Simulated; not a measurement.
## Stack of H-SiSi-H chair under honeycomb SnS, shifted by two thirds of the diagonal in a perpendicular field

What dipole does a perpendicular field induce in the stack of H-SiSi-H chair under honeycomb SnS, shifted by two thirds of the diagonal, and does the gap follow? A positive field points along +c.

Method: plane-wave DFT, PBE-D4, built-in PAW, in the first sound run; inputs show where later runs differ.

## (1) Set-up

The cell holds 6 atoms: 2 H, 2 Si, 1 S and 1 Sn. Cell: a = 3.707 Å, b = 3.706 Å, c = 46.390 Å, α = 90.0°, β = 90.0°, γ = 120.0°. Regions: layer 1: H-SiSi-H chair, 4 atoms (2 H and 2 Si); layer 2: honeycomb SnS, 2 atoms (1 S and 1 Sn). Vacuum lies along c.

## (2) Relaxation

The starting cell is a guess, so the in-plane lattice and the atoms are relaxed first, with the slab cut off from its images along the normal.

File input.yaml:

```yaml
crystal:
  lattice:
    - [3.7065, 0.0, 0.0]
    - [-1.85325, 3.2099231591, 0.0]
    - [0.0, 0.0, 46.3900000022]
  atoms:
    - { symbol: H, position: [0.6666666667, 0.3333333333, 0.4171157577] }
    - { symbol: Si, position: [0.6666666667, 0.3333333333, 0.447725803] }
    - { symbol: Si, position: [0.3333333333, 0.6666666667, 0.4636775167] }
    - { symbol: H, position: [0.3333333333, 0.6666666667, 0.494287562] }
    - { symbol: S, position: [0.3333333333, 0.6666666667, 0.5514119422] }
    - { symbol: Sn, position: [0.0, 0.0, 0.5828842423] }
  periodic: [true, true, false]
kpoints:
  mp_grid: { grid: [12, 12, 1] }
hamiltonian:
  xc: pbe
  dispersion: d4
scf:
  occupations: { method: fermi_dirac, width: 0.05 }
  convergence: { dr2_threshold: 1.0e-09 }
relax:
  f_tol: 0.004
  max_steps: 90
  cell: {}
output:
  write_potential: true
  write_density: true
  volumetric_format: npy
```

On the command line:

```
> dft run input.yaml --threads 2 --pin off --max-ram 3072MiB --backend cpu --events-out ev --progress --plain --runs-dir out
```

Numbers of over 12 decimals in the logs are rounded to 6 here.

Log:

```text
Warning: relax.cell: scf.convergence.dr2_threshold = 1e-9 eV is looser than the 1.91732433533e-10 eV advised for a relaxation that steers and ends on the stress (1e-10 eV for each atom of the cell: 6, times the square of relax.cell.stress_2d_tol = 0.05 N/m over 17.7 Å (the atoms' height at the walk's start and 5 Å past either face), 2.826e-2 GPa, over a crystal's default 0.05). What an SCF threshold leaves in a stress goes as its square root, and in the free energy as the threshold itself, and one threshold admits the most on a small cell: [figures from the program's tests cut] Set scf.convergence.dr2_threshold to 1.91732433533e-10 eV or tighter. [rest of the remark cut]
Engine: dft, aarch64-unknown-linux-gnu
Pseudopotentials: kind: paw
Pseudopotential: H, paw, valence charge 1, recommended cutoff 420 eV (normal), H.paw
Pseudopotential: Si, paw, valence charge 4, recommended cutoff 420 eV (normal), Si.paw
Pseudopotential: S, paw, valence charge 6, recommended cutoff 420 eV (normal), S.paw
Pseudopotential: Sn, paw, valence charge 14, recommended cutoff 420 eV (normal), Sn.paw
Functional definition: PBE
  parameter kappa = 0.804
  parameter beta = 0.066725
  exchange = pbe_x(kappa = kappa, mu = beta*pi^2/3)
  correlation = pbe_c(beta = beta)
Crystal: 6 atoms, lattice volume = 551.929 Å³
Basis set: ecut = 420 eV, 10859 PW (Γ), exchange–correlation on 50×50×640 points (8 copies of the dense FFT grid, shifted against one another)
Bands: 21, of which v1, the nominal top of the filled ones, is band 15 counted from 1 (14 counted from 0)
Symmetry: 6 space group operations
Space group: P3m1 (ITA 156), of the structure as read, at distance tolerance 8.2e-5 Å
k-points: 19 of 144 (time reversal used)
Non-local potential: H, projectors of the file, l = 0: 2, l = 1: 1
Non-local potential: Si, projectors of the file, l = 0: 2, l = 1: 2, l = 2: 2
Non-local potential: S, projectors of the file, l = 0: 2, l = 1: 2, l = 2: 2
Non-local potential: Sn, projectors of the file, l = 0: 2, l = 1: 2, l = 2: 2, l = 3: 2
PAW form: soft (Blöchl's): semilocal exchange-correlation on the pseudo side does not see the compensation charge
PAW one-centre angular grid: H, 110 points (default); XC on 64 Gauss nodes
PAW one-centre angular grid: Si, 110 points (default); XC on 64 Gauss nodes
PAW one-centre angular grid: S, 110 points (default); XC on 64 Gauss nodes
PAW one-centre angular grid: Sn, 590 points (default); XC on 64 Gauss nodes
Initial density: superposition of atomic densities (neutral atoms: chi_scale 0, normalization atom), corrected by the library's trained network
Initial wavefunctions: pseudopotential atomic-orbital guess
Functional: x = pbe(κ = 0.804, μ = 0.219515), c = pbe(β = 0.066725)
SCF iter   1: F=—  HF=-8230.822380 eV  |F-HF|=—  |Δ(HF+E_count)|=         —  Δρ=1.27e-3  dr2=6.21e-2  ethr=1.77e-3  ⟨swp⟩=14.1  Hψ=3720  notcnv=0
preconditioner: auto → Resta (q_TF=auto, 1.679 Å⁻¹)  ε∞=1.6  [insulator: Δε(μ)=1.282 eV  Ē_g=8.805 eV  σ=0.050 eV  W_gap=1.00  n_scr=24 (ndim 8)  ℏωp=7.1 eV  f_vac=0.756  D(μ)=0.00/eV (n_scr^D=0)  ε∞_Penn≈1.6  vacuum switching on, ρ_ref=5.6e-3 e/Å³]
SCF iter   2: F=—  HF=-8230.809469 eV  |F-HF|=—  |Δ(HF+E_count)|=   1.29e-2  Δρ=1.09e-3  dr2=2.74e-2  ethr=2.07e-4  ⟨swp⟩=4.9  Hψ=982  notcnv=0  defer=21
SCF iter   3: F=—  HF=-8230.805943 eV  |F-HF|=—  |Δ(HF+E_count)|=   3.53e-3  Δρ=5.40e-4  dr2=7.03e-3  ethr=9.14e-5  ⟨swp⟩=3.4  Hψ=656  notcnv=0  defer=21
SCF iter   4: F=—  HF=-8230.805331 eV  |F-HF|=—  |Δ(HF+E_count)|=   6.12e-4  Δρ=2.57e-4  dr2=2.07e-3  ethr=2.34e-5  ⟨swp⟩=2.5  Hψ=590  notcnv=0  defer=21
SCF iter   5: F=—  HF=-8230.805161 eV  |F-HF|=—  |Δ(HF+E_count)|=   1.70e-4  Δρ=1.24e-4  dr2=9.28e-5  ethr=6.90e-6  ⟨swp⟩=2.7  Hψ=619  notcnv=0  defer=22
SCF iter   6: F=—  HF=-8230.805089 eV  |F-HF|=—  |Δ(HF+E_count)|=   7.23e-5  Δρ=5.34e-5  dr2=1.43e-5  ethr=3.09e-7  ⟨swp⟩=3.1  Hψ=730  notcnv=0  defer=22
SCF iter   7: F=—  HF=-8230.805104 eV  |F-HF|=—  |Δ(HF+E_count)|=   1.52e-5  Δρ=1.15e-5  dr2=7.63e-7  ethr=4.78e-8  ⟨swp⟩=2.7  Hψ=740  notcnv=0  defer=21
SCF iter   8: F=—  HF=-8230.805131 eV  |F-HF|=—  |Δ(HF+E_count)|=   2.74e-5  Δρ=2.88e-6  dr2=5.04e-8  ethr=2.54e-9  ⟨swp⟩=2.6  Hψ=708  notcnv=0  defer=21
SCF iter   9: F=—  HF=-8230.805131 eV  |F-HF|=—  |Δ(HF+E_count)|=   2.22e-8  Δρ=7.56e-7  dr2=2.71e-9  ethr=1.68e-10  ⟨swp⟩=3.0  Hψ=750  notcnv=0  defer=21
SCF iter  10: F=-8230.805131 eV  HF=-8230.805131 eV  |F-HF|=7.82e-11  |Δ(HF+E_count)|=   5.63e-9  Δρ=1.96e-7  dr2=3.35e-10  ethr=3.33e-12  ⟨swp⟩=12.1  Hψ=3096  notcnv=0
WARN: dispersion: an atom stands within reach of a switch of its C6 between two reference coordination numbers of its element: through that C6 alone, e_disp changes by 0.025 eV or more while the distances to its neighbours run over a stretch of 0.05 Å that contains this geometry (sites counted from 0 in the run's list of atoms or, in a supercell that it derives, in that cell's: here a list of 6) — site 5 (Sn): coordination number 3.327 (about 3.07 to 3.59 with every neighbour 0.05 Å farther or nearer), switch near 3.238 between the references 3.705 (weight 0.73) and 2.770 (weight 0.27), e_disp changing by some 0.03 eV. [rest of the remark cut]
SCF 1 converged in 10 iterations: F = -8230.805131 eV  dr2 = 3.35e-10
  greatest PAW one-centre occupation: 0.991 electrons in one spin orbital (limit 2), on the Sn atom at site 5 (counted from 0), in its partial waves of l = 2
relax step   1: F+E_penalty+E_count = -8230.80513142 eV  Δ(F+E_penalty+E_count) = +0.000e0 eV  max|allowed force component| = 1.580e0 eV/Å  Δτ_max = 0.0000 Å  P = +5.390 N/m  Ω = 551.929 Å³  fix = [c, alpha, beta]  reactions: c +0.000 N/m  (10 SCF iters, accepted)
Crystal: 6 atoms, lattice volume = 575.291 Å³
Basis set: ecut = 420 eV, 11255 PW (Γ), exchange–correlation on 50×50×640 points (8 copies of the dense FFT grid, shifted against one another)
Initial density: handed on by an earlier stage of this run
Initial wavefunctions: those handed on with the density
iter 1 solved again at ethr=6.38e-4 eV; its pass at ethr=3.10e-3 eV (dr2=1.91e-1 eV) is discarded
SCF iter   1: F=—  HF=-8231.063759 eV  |F-HF|=—  |Δ(HF+E_count)|=         —  Δρ=6.47e-3  dr2=1.96e-1  ethr=6.38e-4  ⟨swp⟩=2.2  Hψ=3646  notcnv=0
preconditioner: auto → LDOS  [insulator: Δε(μ)=0.332 eV  Ē_g=8.160 eV  σ=0.050 eV  W_gap=0.92  n_scr=24 (ndim 8)  ℏωp=6.8 eV  f_vac=0.752  D(μ)=0.08/eV (n_scr^D=2)  ε∞_Penn≈1.7  β→1.0]
SCF iter   2: F=—  HF=-8231.119072 eV  |F-HF|=—  |Δ(HF+E_count)|=   5.53e-2  Δρ=3.52e-3  dr2=4.44e-1  ethr=6.38e-4  ⟨swp⟩=4.9  Hψ=1122  notcnv=0  defer=6  recentre
[...]
relax step   4: F+E_penalty+E_count = -8231.04833752 eV  Δ(F+E_penalty+E_count) = -5.121e-4 eV  max|allowed force component| = 7.677e-2 eV/Å  Δτ_max = 0.0102 Å  P = -0.074 N/m  Ω = 584.626 Å³  energy of the carried Pulay correction = -2.506e-3 eV  fix = [c, alpha, beta]  reactions: c -0.000 N/m  (8 SCF iters, accepted)
[...]
relax step   5: F+E_penalty+E_count = -8231.04998604 eV  Δ(F+E_penalty+E_count) = -1.649e-3 eV  max|allowed force component| = 3.425e-2 eV/Å  Δτ_max = 0.1169 Å  P = -0.053 N/m  Ω = 585.071 Å³  energy of the carried Pulay correction = -2.540e-3 eV  fix = [c, alpha, beta]  reactions: c -0.000 N/m  (10 SCF iters, accepted)
[...]
relax step   6: F+E_penalty+E_count = -8231.05037336 eV  Δ(F+E_penalty+E_count) = -3.873e-4 eV  max|allowed force component| = 4.737e-3 eV/Å  Δτ_max = 0.0267 Å  P = -0.013 N/m  Ω = 584.468 Å³  energy of the carried Pulay correction = -2.495e-3 eV  fix = [c, alpha, beta]  reactions: c -0.000 N/m  (9 SCF iters, accepted)
[...]
relax step   7: F+E_penalty+E_count = -8231.05039550 eV  Δ(F+E_penalty+E_count) = -2.214e-5 eV  max|allowed force component| = 3.901e-3 eV/Å  Δτ_max = 0.0051 Å  P = +0.004 N/m  Ω = 584.357 Å³  energy of the carried Pulay correction = -2.486e-3 eV  fix = [c, alpha, beta]  reactions: c +0.000 N/m  (8 SCF iters, accepted)
[...]
relax step   8: F+E_penalty+E_count = -8231.05329189 eV  Δ(F+E_penalty+E_count) = -2.896e-3 eV  max|allowed force component| = 4.434e-3 eV/Å  Δτ_max = 0.0000 Å  P = +0.025 N/m  Ω = 584.357 Å³  fix = [c, alpha, beta]  reactions: c +0.000 N/m  stress off target by 2.52e-2 N/m on what of the cell is left free  SCF on the basis re-selected at this cell (its energy is not comparable with the rows above)  (6 SCF iters)
[...]
relax step   9: F+E_penalty+E_count = -8231.05329473 eV  Δ(F+E_penalty+E_count) = -2.838e-6 eV  max|allowed force component| = 4.152e-4 eV/Å  Δτ_max = 0.0030 Å  P = +0.023 N/m  Ω = 584.357 Å³  fix = [c, alpha, beta]  reactions: c +0.000 N/m  (7 SCF iters, accepted)
iter 1 solved again at ethr=2.08e-6 eV; its pass at ethr=3.10e-3 eV (dr2=6.25e-4 eV) is discarded
SCF iter   1: F=—  HF=-8231.053297 eV  |F-HF|=—  |Δ(HF+E_count)|=         —  Δρ=2.41e-6  dr2=2.06e-8  ethr=2.08e-6  ⟨swp⟩=4.4  Hψ=4856  notcnv=0
eigensolver tolerance schedule: the retry pair's looser diagonalisation over-reported the residual by 30379.13 of it (diagonalisation noise at an unbounded share of the residual, at the tolerance the schedule requests for it); recorded, not acted on — ethr = c·dr2/N_el stays at c = 1.0e-1
preconditioner: auto → Resta (q_TF=auto, 1.663 Å⁻¹)  ε∞=1.7  [insulator: Δε(μ)=0.618 eV  Ē_g=8.172 eV  σ=0.050 eV  W_gap=0.99  n_scr=24 (ndim 8)  ℏωp=6.7 eV  f_vac=0.748  D(μ)=0.00/eV (n_scr^D=0)  ε∞_Penn≈1.7  vacuum switching on, ρ_ref=4.8e-3 e/Å³]
SCF iter   2: F=—  HF=-8231.053295 eV  |F-HF|=—  |Δ(HF+E_count)|=   2.60e-6  Δρ=1.37e-6  dr2=1.29e-8  ethr=6.85e-11  ⟨swp⟩=6.3  Hψ=1517  notcnv=0
SCF iter   3: F=—  HF=-8231.053295 eV  |F-HF|=—  |Δ(HF+E_count)|=   2.05e-9  Δρ=8.72e-7  dr2=3.15e-9  ethr=4.30e-11  ⟨swp⟩=1.8  Hψ=414  notcnv=0
SCF iter   4: F=—  HF=-8231.053295 eV  |F-HF|=—  |Δ(HF+E_count)|=  1.93e-10  Δρ=6.90e-7  dr2=1.85e-9  ethr=1.05e-11  ⟨swp⟩=1.7  Hψ=446  notcnv=0
SCF iter   5: F=-8231.053295 eV  HF=-8231.053295 eV  |F-HF|=1.46e-11  |Δ(HF+E_count)|=  2.36e-10  Δρ=3.62e-7  dr2=4.96e-10  ethr=3.33e-12  ⟨swp⟩=12.7  Hψ=3322  notcnv=0
SCF 10 converged in 5 iterations: F = -8231.053295 eV  dr2 = 4.96e-10
relax step  10: F+E_penalty+E_count = -8231.05329473 eV  Δ(F+E_penalty+E_count) = -3.565e-10 eV  max|allowed force component| = 4.105e-4 eV/Å  Δτ_max = 0.0000 Å  P = +0.023 N/m  Ω = 584.357 Å³  fix = [c, alpha, beta]  reactions: c +0.000 N/m  stress off target by 2.30e-2 N/m on what of the cell is left free  SCF on the basis re-selected at this cell (its energy is not comparable with the rows above)  (5 SCF iters)
basis re-selected at this cell: Δ(F+E_penalty+E_count) = -3.565e-10 eV, ΔP = +0.000 N/m vs the last step (what re-selecting the basis moved, of the pressure what is left beyond the Pulay correction that the steps carried, after the strain that the cell walked since its last selection, with what the two solves' SCF thresholds leave and, on support functions, any second-order correction that the steps lacked; it is no  [...]
WARN: The output density's exchange-correlation potential varies sharply where the density is thin. Do not read a vacuum level from v_tot or v_xc, or from such a field of the output density. On a cell that repeats whose density bears no net charge and no dipole along the vacuum's axis use v_es (v_loc + v_h of the components); under efield.dipole_correction with no amplitude use v_es + v_field, which holds any externa [...]
SCF converged after 5 iterations
Free energy (F): -8231.053295 eV
Harris-Foulkes:  -8231.053295 eV  (|F-HF|=1.46e-11)
Internal energy: -8231.053199 eV  (E = F + TS)
E sigma→0 (E₀):  -8231.053247 eV
Entropy (-TS):   -0.000095 eV (-0.016 meV/atom)
Fermi energy:    -4.108677 eV
--- Per-component energies (eV) ---
  E_band       = -458.601800
  E_kinetic    = 398.599854
  E_local      = -56000.202723  (includes V_loc(G=0)·N_el)
  E_nonlocal   = 51.734533
  E_hartree    = 27876.738667
  E_xc         = -606.842344
  E_vxc        = -298.115503  (∫ρ·V_xc dr)
  E_paw        = -5761.899891  (= ΣΔE_a)
  E_vpaw       = -364.091982  (= ΣTr[D̂ρ^β])
  E_aug_tail   = -0.002404  (compensation charges beyond the density's cutoff)
  E_ewald      = 25811.738906
  E_disp       = -0.917799  (pairwise vdW)
  E_smearing   = -0.000095  (= −TS)
  E_closure    = 0.000000  (closes the sum)
  Σ components = -8231.053295   (vs F -8231.053295, Δ=0.00e0)
--- Forces (eV/Å), atoms counted from 1 ---
  atom   1  H      0.00000000    -0.00000000     0.00035168
  atom   2  Si     0.00000000     0.00000000     0.00005209
  atom   3  Si     0.00000000    -0.00000000     0.00001899
  atom   4  H      0.00000000     0.00000000    -0.00038637
  atom   5  S      0.00000000    -0.00000000     0.00038519
  atom   6  Sn     0.00000000    -0.00000000    -0.00040827
  max |Σ_I F_I| component: 1.33e-5 eV/Å
--- 2D stress c σ (N/m, compression-positive) ---
        0.023041       0.000000      -0.000000
       -0.000000       0.023041      -0.000000
       -0.000000      -0.000000       0.000000
  P = ½ c Tr σ = 0.0230 N/m
--- Band table (eV; the first three rows and the last of 19) ---
  k-point 0: bands = [... 11 lower, -6.7196, -6.1198, -4.3841, -4.3841, -3.5666, -1.9062, -0.9186, -0.8997, ... 2 higher]
  k-point 1: bands = [... 11 lower, -6.8015, -6.0779, -5.0194, -4.5470, -3.2524, -1.5178, -1.2384, -0.8335, ... 2 higher]
  k-point 2: bands = [... 11 lower, -7.0106, -6.1781, -5.9942, -4.9130, -2.8907, -1.7045, -1.5025, -0.7075, ... 2 higher]
  k-point 18: bands = [... 11 lower, -7.9359, -7.5470, -7.4028, -6.4806, -3.5115, -1.8818, -0.7028, -0.4761, ... 2 higher]
  the weakly bound empty levels are not read free of the cell's end (no_gap_told)
--- Relaxed structure (8 steps of the walk, 8 accepted, 2 SCFs on fresh bases) ---
  F+E_penalty+E_count = -8231.05329473 eV   max|allowed force component| = 4.105e-4 eV/Å   (the final SCF, on the basis selected at the relaxed cell)
  cell:  # Å, volume = 584.3568 Å³
    - [3.813832, 0, 0]
    - [-1.906916, 3.302875, 0]
    - [0, 0, 46.3900000022]
  atoms:
    - { symbol: H, position: [0.666667, 0.333333, 0.413024] }
    - { symbol: Si, position: [0.666667, 0.333333, 0.445367] }
    - { symbol: Si, position: [0.333333, 0.666667, 0.461519] }
    - { symbol: H, position: [0.333333, 0.666667, 0.493850] }
    - { symbol: S, position: [0.333333, 0.666667, 0.556264] }
    - { symbol: Sn, position: [-1.1773024855499768e-17, -3.392348130790114e-17, 0.587079] }
```

Elapsed: 2.1 min, on 2 threads of Arm Neoverse V1, shared host; peak memory 0.8 GiB; 4.2 min of CPU time.

Relaxation path:

```
step  energy less that of the first step (eV)  largest force component (eV/Å)  volume (Å³)
   1                                   0.0000                          1.5797       551.93
   2                                  -0.2208                          0.5614       575.29
   3                                  -0.2427                          0.1189       584.52
   4                                  -0.2432                          0.0768       584.63
   5                                  -0.2449                          0.0342       585.07
   6                                  -0.2452                          0.0047       584.47
   7                                  -0.2453                          0.0039       584.36
  8*                                  -0.2482                          0.0044       584.36
   9                                  -0.2482                          0.0004       584.36
 10*                                  -0.2482                          0.0004       584.36
```

Relaxation steps marked * repeat the geometry before them on a plane-wave basis chosen anew for their cell, so energy and pressure can jump there.

The run keeps the 6 symmetry operations that it works with, so distortions that break them were not tested.

```
cell as run  before  after  change
      a (Å)   3.707  3.814  +2.9 %
      b (Å)   3.706  3.814  +2.9 %
```

The atoms that moved most (Å, along periodic axes as changes of fractional coordinates times the final cell, across vacuum about the mean position):

```
atom     dx     dy      dz  length
  S5  0.000  0.000   0.225   0.225
 Sn6  0.000  0.000   0.195   0.195
  H1  0.000  0.000  -0.190   0.190
 Si2  0.000  0.000  -0.109   0.109
 Si3  0.000  0.000  -0.100   0.100
  H4  0.000  0.000  -0.020   0.020
```

Final coordinates:

```xyz
6
Lattice="3.8138 0.0000 0.0000 -1.9069 3.3029 0.0000 0.0000 0.0000 46.3900" Properties=species:S:1:pos:R:3
H     1.9069    1.1010   19.1602
Si    1.9069    1.1010   20.6606
Si    0.0000    2.2019   21.4099
H     0.0000    2.2019   22.9097
S     0.0000    2.2019   25.8051
Sn    0.0000    0.0000   27.2346
```

The lattice constant a goes from 3.707 to 3.814 Å.

[end of part 1 of 4]

[Logs are printed without paths, hosts, clocks, repeated set-up lines and the standing remarks that a program may print on its own settings, such as how far it seeks lower states.]

[Hosts, paths, dates, database ids (printed as entryN), source tags and the programs' standing remarks are cut or masked in the printed files.]

[Maps of the electrostatic potential energy from the program leave out the sawtooth potential of an applied field or a dipole correction, so their vacuum need not be flat; planar profiles and work functions include it.]
